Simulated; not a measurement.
**Electron–phonon scattering in K2Ba in the C11b ordering**

How good a conductor is K2Ba in the C11b ordering when only phonons scatter, and how much computing does the answer need?

Main program and level: unnamed code; DFT PBE, scalar-relativistic, plane waves, PAW, in the first sound run; inputs show where later runs differ.

The structure was built from a prototype and need not be the compound's stable phase.

## 1. Starting point

It takes space group I4/mmm (No. 139, tetragonal). The conventional cell has a = 5.162 Å, b = 5.162 Å, c = 15.486 Å, α = 90.00°, β = 90.00°, γ = 90.00°. Ba has 8 K at 4.47 Å nearest. Nearest to K lie 4 Ba at 4.47 Å and 4 K at 4.47 Å. Farther neighbours are not listed.

As a file:

```cif
data_structure
_symmetry_space_group_name_H-M 'P 1'
_symmetry_Int_Tables_number 1
_cell_length_a 5.1619
_cell_length_b 5.1619
_cell_length_c 8.5600
_cell_angle_alpha 72.452
_cell_angle_beta 72.452
_cell_angle_gamma 90.000
_cell_volume 206.31
loop_
_atom_site_label
_atom_site_type_symbol
_atom_site_fract_x
_atom_site_fract_y
_atom_site_fract_z
_atom_site_occupancy
Ba1 Ba 0.00000 0.00000 0.00000 1
K2 K 0.66667 0.66667 0.66667 1
K3 K 0.33333 0.33333 0.33333 1
```

## 2. Relaxing cell and atoms

The structure is brought to rest under this functional.

Contents of input.yaml:

```yaml
crystal:
  lattice:
    - [5.16189, 0.0, 0.0]
    - [0.0, 5.16189, 0.0]
    - [2.58094, 2.58094, 7.74283]
  atoms:
    - { symbol: Ba, position: [0.0, 0.0, 0.0] }
    - { symbol: K, position: [0.66666667, 0.66666667, 0.66666667] }
    - { symbol: K, position: [0.33333333, 0.33333333, 0.33333333] }
kpoints:
  mp_grid: { grid: [6, 6, 6] }
hamiltonian:
  xc: pbe
scf:
  occupations: { method: gaussian, width: 0.1 }
output:
  forces: true
  stress: true
  eigenvalues: true
relax:
  adjacent_minimum: "off"
  f_tol: 0.005
  max_steps: 80
  cell: { stress_tol: 0.05 }
```

Command:

```bash
dft run input.yaml --threads 4 --pin off --max-ram 8192MiB --backend cpu --events-out ev --progress --plain --runs-dir out
```

Numbers of over 12 decimals in the logs are rounded to 6 here.

Log:

```text
Engine: dft, aarch64-unknown-linux-gnu
Pseudopotentials: kind: paw
Pseudopotential: Ba, paw, valence charge 10, recommended cutoff 420 eV (normal), Ba.paw
Pseudopotential: K, paw, valence charge 9, recommended cutoff 420 eV (normal), K.paw
Functional definition: PBE
  parameter kappa = 0.804
  parameter beta = 0.066725
  exchange = pbe_x(kappa = kappa, mu = beta*pi^2/3)
  correlation = pbe_c(beta = beta)
Crystal: 3 atoms, lattice volume = 206.309 Å³
Basis set: ecut = 420 eV, 4073 PW (Γ), exchange–correlation on 72×72×120 points (8 copies of the dense FFT grid, shifted against one another)
Bands: 18, of which v1, the nominal top of the filled ones, is band 14 counted from 1 (13 counted from 0)
Symmetry: 16 space group operations
Space group: I4/mmm (ITA 139), of the structure as read, at distance tolerance 5.9e-5 Å
k-points: 30 of 216
Non-local potential: Ba, projectors of the file, l = 0: 3, l = 1: 2, l = 2: 2, l = 3: 2
Non-local potential: K, projectors of the file, l = 0: 3, l = 1: 2, l = 2: 2
PAW form: soft (Blöchl's): semilocal exchange-correlation on the pseudo side does not see the compensation charge
PAW one-centre angular grid: Ba, 194 points (default); XC on 64 Gauss nodes
PAW one-centre angular grid: K, 110 points (default); XC on 64 Gauss nodes
Initial density: superposition of atomic densities (neutral atoms: chi_scale 0, normalization atom), corrected by the library's trained network
Initial wavefunctions: pseudopotential atomic-orbital guess
Functional: x = pbe(κ = 0.804, μ = 0.219515), c = pbe(β = 0.066725)
SCF iter   1: F=—  HF=-9024.772329 eV  |F-HF|=—  |Δ(HF+E_count)|=         —  Δρ=1.31e-3  dr2=5.02e-3  ethr=1.77e-3  ⟨swp⟩=7.4  Hψ=3300  notcnv=0
preconditioner: auto → Kerker (q_TF=auto, 1.956 Å⁻¹)  [metal: Δε(μ)=0.028 eV  Ē_g=1.602 eV  σ=0.100 eV  W_gap=0.16  n_scr=32 (ndim 8)  ℏωp=5.2 eV  f_vac=0.000  D(μ)=2.83/eV (n_scr^D=10)]
SCF iter   2: F=—  HF=-9024.772490 eV  |F-HF|=—  |Δ(HF+E_count)|=   1.61e-4  Δρ=8.98e-4  dr2=3.27e-3  ethr=1.79e-5  ⟨swp⟩=2.4  Hψ=1047  notcnv=0
SCF iter   3: F=—  HF=-9024.773092 eV  |F-HF|=—  |Δ(HF+E_count)|=   6.02e-4  Δρ=2.43e-4  dr2=2.15e-4  ethr=1.17e-5  ⟨swp⟩=2.0  Hψ=601  notcnv=0
SCF iter   4: F=—  HF=-9024.773067 eV  |F-HF|=—  |Δ(HF+E_count)|=   2.42e-5  Δρ=7.81e-5  dr2=3.05e-5  ethr=7.69e-7  ⟨swp⟩=2.8  Hψ=969  notcnv=0
SCF iter   5: F=—  HF=-9024.773097 eV  |F-HF|=—  |Δ(HF+E_count)|=   2.92e-5  Δρ=2.57e-5  dr2=4.31e-6  ethr=1.09e-7  ⟨swp⟩=2.0  Hψ=597  notcnv=0
SCF iter   6: F=—  HF=-9024.773097 eV  |F-HF|=—  |Δ(HF+E_count)|=   1.43e-7  Δρ=7.61e-6  dr2=1.94e-7  ethr=1.54e-8  ⟨swp⟩=3.0  Hψ=902  notcnv=0
SCF iter   7: F=-9024.773097 eV  HF=-9024.773097 eV  |F-HF|=1.10e-9  |Δ(HF+E_count)|=   6.90e-8  Δρ=2.84e-6  dr2=1.84e-8  ethr=3.57e-10  ⟨swp⟩=6.4  Hψ=2657  notcnv=0
SCF 1 converged in 7 iterations: F = -9024.773097 eV  dr2 = 1.84e-8
  greatest PAW one-centre occupation: 0.988 electrons in one spin orbital (limit 2), on the K atom at site 2 (counted from 0), in its partial waves of l = 0
relax step   1: F+E_penalty+E_count = -9024.77309661 eV  Δ(F+E_penalty+E_count) = +0.000e0 eV  max|allowed force component| = 1.034e-1 eV/Å  Δτ_max = 0.0000 Å  P = +0.149 GPa  Ω = 206.309 Å³  (7 SCF iters, dr2 threshold 1.00e-7 eV, accepted)
Crystal: 3 atoms, lattice volume = 207.329 Å³
Basis set: ecut = 420 eV, 4107 PW (Γ), exchange–correlation on 72×72×120 points (8 copies of the dense FFT grid, shifted against one another)
Initial density: handed on by an earlier stage of this run
Initial wavefunctions: those handed on with the density
iter 1 solved again at ethr=1.91e-6 eV; its pass at ethr=3.10e-3 eV (dr2=5.36e-4 eV) is discarded
SCF iter   1: F=—  HF=-9024.780816 eV  |F-HF|=—  |Δ(HF+E_count)|=         —  Δρ=1.44e-4  dr2=2.83e-4  ethr=1.91e-6  ⟨swp⟩=2.6  Hψ=3643  notcnv=0
preconditioner: auto → Kerker (q_TF=auto, 1.954 Å⁻¹)  [metal: Δε(μ)=0.007 eV  Ē_g=1.604 eV  σ=0.100 eV  W_gap=0.04  n_scr=32 (ndim 8)  ℏωp=5.2 eV  f_vac=0.000  D(μ)=2.72/eV (n_scr^D=10)]
SCF iter   2: F=—  HF=-9024.780827 eV  |F-HF|=—  |Δ(HF+E_count)|=   1.16e-5  Δρ=1.03e-4  dr2=1.49e-4  ethr=1.01e-6  ⟨swp⟩=1.0  Hψ=541  notcnv=0
SCF iter   3: F=—  HF=-9024.780806 eV  |F-HF|=—  |Δ(HF+E_count)|=   2.17e-5  Δρ=3.28e-5  dr2=1.49e-5  ethr=5.32e-7  ⟨swp⟩=1.9  Hψ=582  notcnv=0
SCF iter   4: F=-9024.780803 eV  HF=-9024.780803 eV  |F-HF|=2.89e-8  |Δ(HF+E_count)|=   2.77e-6  Δρ=7.27e-6  dr2=2.42e-7  ethr=1.07e-9  ⟨swp⟩=6.0  Hψ=3063  notcnv=0
SCF 2 converged in 4 iterations: F = -9024.780803 eV  dr2 = 2.42e-7
relax step   2: F+E_penalty+E_count = -9024.78080300 eV  Δ(F+E_penalty+E_count) = -7.706e-3 eV  max|allowed force component| = 8.156e-2 eV/Å  Δτ_max = 0.0237 Å  P = +0.107 GPa  Ω = 207.329 Å³  energy of the carried Pulay correction = -5.853e-6 eV  (4 SCF iters, dr2 threshold 3.00e-7 eV, accepted)
Crystal: 3 atoms, lattice volume = 211.932 Å³
Basis set: ecut = 420 eV, 4123 PW (Γ), exchange–correlation on 72×72×120 points (8 copies of the dense FFT grid, shifted against one another)
iter 1 solved again at ethr=2.93e-5 eV; its pass at ethr=3.10e-3 eV (dr2=8.21e-3 eV) is discarded
SCF iter   1: F=—  HF=-9024.803830 eV  |F-HF|=—  |Δ(HF+E_count)|=         —  Δρ=7.26e-4  dr2=7.73e-3  ethr=2.93e-5  ⟨swp⟩=2.7  Hψ=4326  notcnv=0
preconditioner: auto → Resta (q_TF=auto, 1.947 Å⁻¹)  ε∞=10.8  [insulator: Δε(μ)=0.108 eV  Ē_g=1.631 eV  σ=0.100 eV  W_gap=0.56  n_scr=32 (ndim 8)  ℏωp=5.1 eV  f_vac=0.000  D(μ)=2.52/eV (n_scr^D=10)  ε∞_Penn≈10.8]
SCF iter   2: F=—  HF=-9024.803157 eV  |F-HF|=—  |Δ(HF+E_count)|=   6.74e-4  Δρ=4.75e-4  dr2=2.84e-3  ethr=2.76e-5  ⟨swp⟩=1.3  Hψ=549  notcnv=0
SCF iter   3: F=—  HF=-9024.802848 eV  |F-HF|=—  |Δ(HF+E_count)|=   3.09e-4  Δρ=1.05e-4  dr2=6.14e-5  ethr=1.01e-5  ⟨swp⟩=2.0  Hψ=696  notcnv=0
SCF iter   4: F=—  HF=-9024.802871 eV  |F-HF|=—  |Δ(HF+E_count)|=   2.30e-5  Δρ=3.33e-5  dr2=1.10e-5  ethr=2.19e-7  ⟨swp⟩=2.0  Hψ=878  notcnv=0
SCF iter   5: F=—  HF=-9024.802871 eV  |F-HF|=—  |Δ(HF+E_count)|=   7.20e-7  Δρ=8.56e-6  dr2=6.14e-7  ethr=3.92e-8  ⟨swp⟩=2.4  Hψ=861  notcnv=0
SCF iter   6: F=-9024.802871 eV  HF=-9024.802871 eV  |F-HF|=7.11e-9  |Δ(HF+E_count)|=   2.64e-8  Δρ=2.80e-6  dr2=4.66e-8  ethr=1.07e-9  ⟨swp⟩=7.6  Hψ=3065  notcnv=0
SCF 3 converged in 6 iterations: F = -9024.802871 eV  dr2 = 4.66e-8
relax step   3: F+E_penalty+E_count = -9024.80287058 eV  Δ(F+E_penalty+E_count) = -2.207e-2 eV  max|allowed force component| = 3.323e-2 eV/Å  Δτ_max = 0.1246 Å  P = -0.071 GPa  Ω = 211.932 Å³  energy of the carried Pulay correction = -3.189e-5 eV  (6 SCF iters, dr2 threshold 3.00e-7 eV, accepted)
[...]
relax step   6: F+E_penalty+E_count = -9024.83217790 eV  Δ(F+E_penalty+E_count) = -1.173e-2 eV  max|allowed force component| = 1.359e-2 eV/Å  Δτ_max = 0.0173 Å  P = +0.079 GPa  Ω = 206.147 Å³  energy of the carried Pulay correction = +9.315e-7 eV  (6 SCF iters, dr2 threshold 7.83e-8 eV, accepted)
relax step   7: F+E_penalty+E_count = -9024.84544410 eV  Δ(F+E_penalty+E_count) = -1.327e-2 eV  max|allowed force component| = 6.794e-3 eV/Å  Δτ_max = 0.0287 Å  P = +0.066 GPa  Ω = 205.993 Å³  energy of the carried Pulay correction = +1.816e-6 eV  (5 SCF iters, dr2 threshold 1.42e-7 eV, accepted)
relax step   8: F+E_penalty+E_count = -9024.85058205 eV  Δ(F+E_penalty+E_count) = -5.138e-3 eV  max|allowed force component| = 1.523e-3 eV/Å  Δτ_max = 0.0267 Å  P = +0.008 GPa  Ω = 206.181 Å³  energy of the carried Pulay correction = +7.319e-7 eV  (6 SCF iters, dr2 threshold 9.72e-8 eV, accepted)
relax step   9: F+E_penalty+E_count = -9024.85067629 eV  Δ(F+E_penalty+E_count) = -9.423e-5 eV  max|allowed force component| = 1.695e-3 eV/Å  Δτ_max = 0.0005 Å  P = +0.005 GPa  Ω = 206.736 Å³  energy of the carried Pulay correction = -2.455e-6 eV  (8 SCF iters, accepted)
relax step  10: F+E_penalty+E_count = -9024.86102794 eV  Δ(F+E_penalty+E_count) = -1.035e-2 eV  max|allowed force component| = 8.966e-4 eV/Å  Δτ_max = 0.0000 Å  P = +0.082 GPa  Ω = 206.736 Å³  stress off target by 2.25e-1 GPa  SCF on the basis re-selected at this cell (its energy is not comparable with the rows above)  (7 SCF iters)
relax step  11: F+E_penalty+E_count = -9024.86803129 eV  Δ(F+E_penalty+E_count) = -7.003e-3 eV  max|allowed force component| = 5.445e-3 eV/Å  Δτ_max = 0.0223 Å  P = +0.059 GPa  Ω = 207.444 Å³  energy of the carried Pulay correction = -7.290e-6 eV  (5 SCF iters, dr2 threshold 1.27e-7 eV, accepted)
relax step  12: F+E_penalty+E_count = -9024.87399163 eV  Δ(F+E_penalty+E_count) = -5.960e-3 eV  max|allowed force component| = 8.112e-3 eV/Å  Δτ_max = 0.0129 Å  P = +0.016 GPa  Ω = 208.268 Å³  energy of the carried Pulay correction = -1.636e-5 eV  (6 SCF iters, dr2 threshold 6.70e-8 eV, accepted)
relax step  13: F+E_penalty+E_count = -9024.87561138 eV  Δ(F+E_penalty+E_count) = -1.620e-3 eV  max|allowed force component| = 8.088e-3 eV/Å  Δτ_max = 0.0400 Å  P = +0.027 GPa  Ω = 207.932 Å³  energy of the carried Pulay correction = -1.891e-5 eV  (7 SCF iters, dr2 threshold 1.33e-8 eV, accepted)
relax step  14: F+E_penalty+E_count = -9024.87602169 eV  Δ(F+E_penalty+E_count) = -4.103e-4 eV  max|allowed force component| = 5.250e-4 eV/Å  Δτ_max = 0.0158 Å  P = +0.003 GPa  Ω = 208.761 Å³  energy of the carried Pulay correction = -2.228e-5 eV  (6 SCF iters, dr2 threshold 4.09e-9 eV, accepted)
relax step  15: F+E_penalty+E_count = -9024.87605483 eV  Δ(F+E_penalty+E_count) = -3.314e-5 eV  max|allowed force component| = 6.399e-4 eV/Å  Δτ_max = 0.0021 Å  P = +0.001 GPa  Ω = 208.811 Å³  energy of the carried Pulay correction = -2.295e-5 eV  (7 SCF iters, accepted)
Basis set: ecut = 420 eV, 4147 PW (Γ), exchange–correlation on 60×60×150 points (8 copies of the dense FFT grid, shifted against one another)
iter 1 solved again at ethr=2.77e-6 eV; its pass at ethr=3.10e-3 eV (dr2=7.76e-4 eV) is discarded
SCF iter   1: F=—  HF=-9024.876183 eV  |F-HF|=—  |Δ(HF+E_count)|=         —  Δρ=2.16e-5  dr2=1.09e-7  ethr=2.77e-6  ⟨swp⟩=2.6  Hψ=4391  notcnv=0
eigensolver tolerance schedule: the retry pair's looser diagonalisation over-reported the residual by 7142.20 of it (diagonalisation noise at an unbounded share of the residual, at the tolerance the schedule requests for it); recorded, not acted on — ethr = c·dr2/N_el stays at c = 1.0e-1
preconditioner: auto → Kerker (q_TF=auto, 1.952 Å⁻¹)  [metal: Δε(μ)=0.030 eV  Ē_g=1.665 eV  σ=0.100 eV  W_gap=0.16  n_scr=22 (ndim 8)  ℏωp=5.1 eV  f_vac=0.000  D(μ)=3.45/eV (n_scr^D=20)]
SCF iter   2: F=—  HF=-9024.876183 eV  |F-HF|=—  |Δ(HF+E_count)|=   2.15e-7  Δρ=1.13e-5  dr2=2.88e-8  ethr=3.88e-10  ⟨swp⟩=3.4  Hψ=1285  notcnv=0
SCF iter   3: F=—  HF=-9024.876184 eV  |F-HF|=—  |Δ(HF+E_count)|=   5.16e-7  Δρ=1.52e-6  dr2=9.81e-10  ethr=1.03e-10  ⟨swp⟩=2.0  Hψ=907  notcnv=0
SCF iter   4: F=—  HF=-9024.876184 eV  |F-HF|=—  |Δ(HF+E_count)|=   6.34e-9  Δρ=2.55e-7  dr2=1.37e-10  ethr=3.50e-12  ⟨swp⟩=2.0  Hψ=909  notcnv=0
SCF iter   5: F=-9024.876184 eV  HF=-9024.876184 eV  |F-HF|=5.46e-12  |Δ(HF+E_count)|=  5.28e-11  Δρ=7.12e-8  dr2=1.86e-11  ethr=1.00e-12  ⟨swp⟩=7.3  Hψ=3149  notcnv=0
SCF 16 converged in 5 iterations: F = -9024.876184 eV  dr2 = 1.86e-11
relax step  16: F+E_penalty+E_count = -9024.87618353 eV  Δ(F+E_penalty+E_count) = -1.287e-4 eV  max|allowed force component| = 6.937e-4 eV/Å  Δτ_max = 0.0000 Å  P = +0.003 GPa  Ω = 208.811 Å³  stress off target by 5.79e-3 GPa  SCF on the basis re-selected at this cell (its energy is not comparable with the rows above)  (5 SCF iters)
basis re-selected at this cell: Δ(F+E_penalty+E_count) = -1.287e-4 eV, ΔP = +0.001 GPa vs the last step (what re-selecting the basis moved, of the pressure what is left beyond the Pulay correction that the steps carried, after the strain that the cell walked since its last selection, with what the two solves' SCF thresholds leave and, on support functions, any second-order correction that the steps lacked; it is no measure of the basis error at this ecutwfc). The dense FFT grid was sized anew with the basis: this SCF ran on 30×30×75 points, the steps before it on 32×32×72, so part of this shift can come from that change (see relax.cell in the input reference). [rest of the remark cut]
SCF converged after 5 iterations
Free energy (F): -9024.876184 eV
Harris-Foulkes:  -9024.876184 eV  (|F-HF|=5.46e-12)
Internal energy: -9024.858924 eV  (E = F + TS)
E sigma→0 (E₀):  -9024.867554 eV
Entropy (-TS):   -0.017259 eV (-5.753 meV/atom)
Fermi energy:    2.983126 eV
--- Per-component energies (eV) ---
  E_band       = -376.179550
  E_kinetic    = 670.351158
  E_local      = -1893.867694  (includes V_loc(G=0)·N_el)
  E_nonlocal   = 82.988284
  E_hartree    = 658.585916
  E_xc         = -433.728618
  E_vxc        = -459.226800  (∫ρ·V_xc dr)
  E_paw        = -6789.515392  (= ΣΔE_a)
  E_vpaw       = -93.596388  (= ΣTr[D̂ρ^β])
  E_aug_tail   = -0.000008  (compensation charges beyond the density's cutoff)
  E_ewald      = -1319.672570
  E_smearing   = -0.017259  (= −TS)
  E_closure    = -0.000000  (closes the sum)
  Σ components = -9024.876184   (vs F -9024.876184, Δ=0.00e0)
--- Forces (eV/Å), atoms counted from 1 ---
  atom   1  Ba     0.00000000     0.00000000     0.00000000
  atom   2  K     -0.00000000    -0.00000000     0.00069374
  atom   3  K      0.00000000     0.00000000    -0.00069374
  max |Σ_I F_I| component: 2.17e-19 eV/Å
--- Stress (GPa, compression-positive) ---
        0.001284       0.000000      -0.000000
        0.000000       0.001284      -0.000000
       -0.000000      -0.000000       0.005793
  P = ⅓ Tr σ = 0.0028 GPa (0.028 kbar)
--- Band table (eV; the first three rows and the last of 30) ---
  k-point 0: bands = [... 10 lower, -11.3697, -11.3697, 0.6052, 1.9539, 2.3072, 3.4072, 4.0549, 5.4305]
  k-point 1: bands = [... 10 lower, -11.3697, -11.3697, 0.6450, 1.7176, 2.5353, 3.4064, 4.0429, 5.4729]
  k-point 2: bands = [... 10 lower, -11.3697, -11.3697, 0.7519, 1.4127, 2.8000, 3.4049, 4.0187, 5.5687]
  k-point 29: bands = [... 10 lower, -11.5884, -11.4829, 2.6252, 3.6251, 3.6257, 3.7869, 4.4159, 4.8892]
--- Relaxed structure (14 steps of the walk, 14 accepted, 2 SCFs on fresh bases) ---
  F+E_penalty+E_count = -9024.87618353 eV   max|allowed force component| = 6.937e-4 eV/Å   (the final SCF, on the basis selected at the relaxed cell)
  cell:  # Å, volume = 208.8109 Å³
    - [4.432746, -2.3110988649912827e-13, 1.4312422546234863e-6]
    - [-2.311098865854407e-13, 4.432746, 1.431242254709109e-6]
    - [2.216370, 2.216370, 10.626923]
  atoms:
    - { symbol: Ba, position: [0, 0, -1.4936170848612302e-19] }
    - { symbol: K, position: [0.664621, 0.664621, 0.670757] }
    - { symbol: K, position: [0.335379, 0.335379, 0.329243] }
```

Run time: 25 s. Hardware: 4 threads of Arm Neoverse V2, shared host; peak memory 0.53 GiB; 93 s of CPU time.

Step by step:

| step | energy less that of the first step (eV) | largest force component (eV/Å) | pressure (GPa) | volume (Å³) |
| --- | --- | --- | --- | --- |
| 1 | 0.0000 | 0.1034 | 0.15 | 206.31 |
| 2 | -0.0077 | 0.0816 | 0.11 | 207.33 |
| 3 | -0.0298 | 0.0332 | -0.07 | 211.93 |
| 4 | -0.0332 | 0.0291 | -0.05 | 211.08 |
| 5 | -0.0474 | 0.0075 | 0.06 | 207.02 |
| 6 | -0.0591 | 0.0136 | 0.08 | 206.15 |
| 7 | -0.0723 | 0.0068 | 0.07 | 205.99 |
| 8 | -0.0775 | 0.0015 | 0.01 | 206.18 |
| 9 | -0.0776 | 0.0017 | 0.00 | 206.74 |
| 10* | -0.0879 | 0.0009 | 0.08 | 206.74 |
| 11 | -0.0949 | 0.0054 | 0.06 | 207.44 |
| 12 | -0.1009 | 0.0081 | 0.02 | 208.27 |
| 13 | -0.1025 | 0.0081 | 0.03 | 207.93 |
| 14 | -0.1029 | 0.0005 | 0.00 | 208.76 |
| 15 | -0.1030 | 0.0006 | 0.00 | 208.81 |
| 16* | -0.1031 | 0.0007 | 0.00 | 208.81 |

Relaxation steps marked * repeat the geometry before them on a plane-wave basis chosen anew for their cell, so energy and pressure can jump there.

The run keeps the 16 symmetry operations that it works with, so distortions that break them were not tested.

```
     cell as run  before   after   change
           a (Å)   5.162   4.433  -14.1 %
           b (Å)   5.162   4.433  -14.1 %
           c (Å)   8.560  11.080  +29.4 %
           α (°)   72.45   78.46   +8.3 %
           β (°)   72.45   78.46   +8.3 %
volume (Å³/atom)   68.77   69.60   +1.2 %
```

The atoms that moved most (Å, as changes of fractional coordinates times the final cell):

| atom | dx | dy | dz | length |
| --- | --- | --- | --- | --- |
| K3 | 0.000 | 0.000 | -0.043 | 0.043 |
| K2 | 0.000 | 0.000 | 0.043 | 0.043 |

Final coordinates:

```xyz
3
Lattice="4.4327 0.0000 0.0000 0.0000 4.4327 0.0000 2.2164 2.2164 10.6269" Properties=species:S:1:pos:R:3 pbc="T T T"
Ba    0.0000    0.0000    0.0000
K     4.4327    4.4327    7.1281
K     2.2164    2.2164    3.4988
```

Numbers from this step:

- pressure: 0.002787 GPa
- volume per atom: 69.60 Å³
- metallic on mesh: yes
- gap on the k-mesh: 0 eV

The largest force is now 6.9e-4 eV/Å and the largest stress component 0.0058 GPa.

## 3. Tight relaxation

Phonons are second derivatives about the minimum, so the remaining forces must be small: the thresholds are tightened.

Contents of input.yaml:

```yaml
crystal:
  lattice:
    - [4.4327461864, 0.0, 1.4312e-06]
    - [0.0, 4.4327461864, 1.4312e-06]
    - [2.216369662, 2.216369662, 10.6269234325]
  atoms:
    - { symbol: Ba, position: [0.0, 0.0, 0.0] }
    - { symbol: K, position: [0.6646212923, 0.6646212923, 0.6707574154] }
    - { symbol: K, position: [0.3353787077, 0.3353787077, 0.3292425846] }
kpoints:
  mp_grid: { grid: [6, 6, 6] }
hamiltonian:
  xc: pbe
scf:
  occupations: { method: methfessel_paxton, width: 0.2 }
output:
  forces: true
  stress: true
  eigenvalues: true
relax:
  adjacent_minimum: "off"
  f_tol: 0.001
  max_steps: 60
  cell: { stress_tol: 0.01 }
```

Log:

```text
[the first part of the log is left out]
  E_vxc        = -459.200340  (∫ρ·V_xc dr)
  E_paw        = -6789.512489  (= ΣΔE_a)
  E_vpaw       = -93.594933  (= ΣTr[D̂ρ^β])
  E_aug_tail   = -0.000008  (compensation charges beyond the density's cutoff)
  E_ewald      = -1318.939616
  E_smearing   = -0.001932  (= −TS)
  E_closure    = 0.000000  (closes the sum)
  Σ components = -9024.866984   (vs F -9024.866984, Δ=0.00e0)
--- Forces (eV/Å), atoms counted from 1 ---
  atom   1  Ba    -0.00000000    -0.00000000     0.00000000
[...]
0.000000       0.000000      -0.003128
  P = ⅓ Tr σ = -0.0025 GPa (-0.025 kbar)
--- Band table (eV; the first three rows and the last of 30) ---
[...]
--- Relaxed structure (5 steps of the walk, 5 accepted, 1 SCFs on fresh bases) ---
[...]
cell:  # Å, volume = 209.2438 Å³
    - [4.445787, -2.317305754625044e-13, 1.435428663576266e-6]
    - [-2.3173057546244616e-13, 4.445787, 1.4354286635760855e-6]
    - [2.222890, 2.222890, 10.586572]
  atoms:
    - { symbol: Ba, position: [0, 0, 0] }
    - { symbol: K, position: [0.664694, 0.664694, 0.670612] }
    - { symbol: K, position: [0.335306, 0.335306, 0.329388] }
```

Run time: 9 s. Hardware: 4 threads; peak memory 0.52 GiB.

The steps of the relaxation:

```csv
step,energy less that of the first step (eV),largest force component (eV/Å),pressure (GPa),volume (Å³)
1,0.0000,0.0015,0.01,208.81
2,0.0000,0.0011,0.00,208.86
3,-0.0001,0.0014,0.00,209.24
4,-0.0001,0.0008,0.00,209.28
5,-0.0001,0.0001,0.00,209.24
6,-0.0001,0.0001,0.00,209.24
```

The log counts 1 steps on a newly chosen plane-wave basis, not all of them marked here; energy and pressure can jump at such steps.

| conventional cell, symmetrised | before | after | change |
| --- | --- | --- | --- |
| a (Å) | 4.433 | 4.446 | +0.3 % |
| b (Å) | 4.433 | 4.446 | +0.3 % |
| c (Å) | 21.254 | 21.173 | -0.4 % |
| volume (Å³/atom) | 69.60 | 69.75 | +0.2 % |

The relaxed structure:

```cif
data_structure
_symmetry_space_group_name_H-M 'P 1'
_symmetry_Int_Tables_number 1
_cell_length_a 4.4458
_cell_length_b 4.4458
_cell_length_c 11.0435
_cell_angle_alpha 78.388
_cell_angle_beta 78.388
_cell_angle_gamma 90.000
_cell_volume 209.24
loop_
_atom_site_label
_atom_site_type_symbol
_atom_site_fract_x
_atom_site_fract_y
_atom_site_fract_z
_atom_site_occupancy
Ba1 Ba 0.00000 0.00000 0.00000 1
K2 K 0.66469 0.66469 0.67061 1
K3 K 0.33531 0.33531 0.32939 1
```

This step gave:

```yaml
pressure: -0.002523 GPa
volume_per_atom: 69.75 Å³
```

The largest force is now 9.4e-5 eV/Å and the largest stress component 0.0031 GPa, small enough for phonons.

(Continued in part 2 of 4.)

[Logs are printed without paths, hosts, clocks, repeated set-up lines and the standing remarks that a program may print on its own settings, such as how far it seeks lower states.]

[Hosts, paths, dates, database ids (printed as entryN), source tags and the programs' standing remarks are cut or masked in the printed files.]
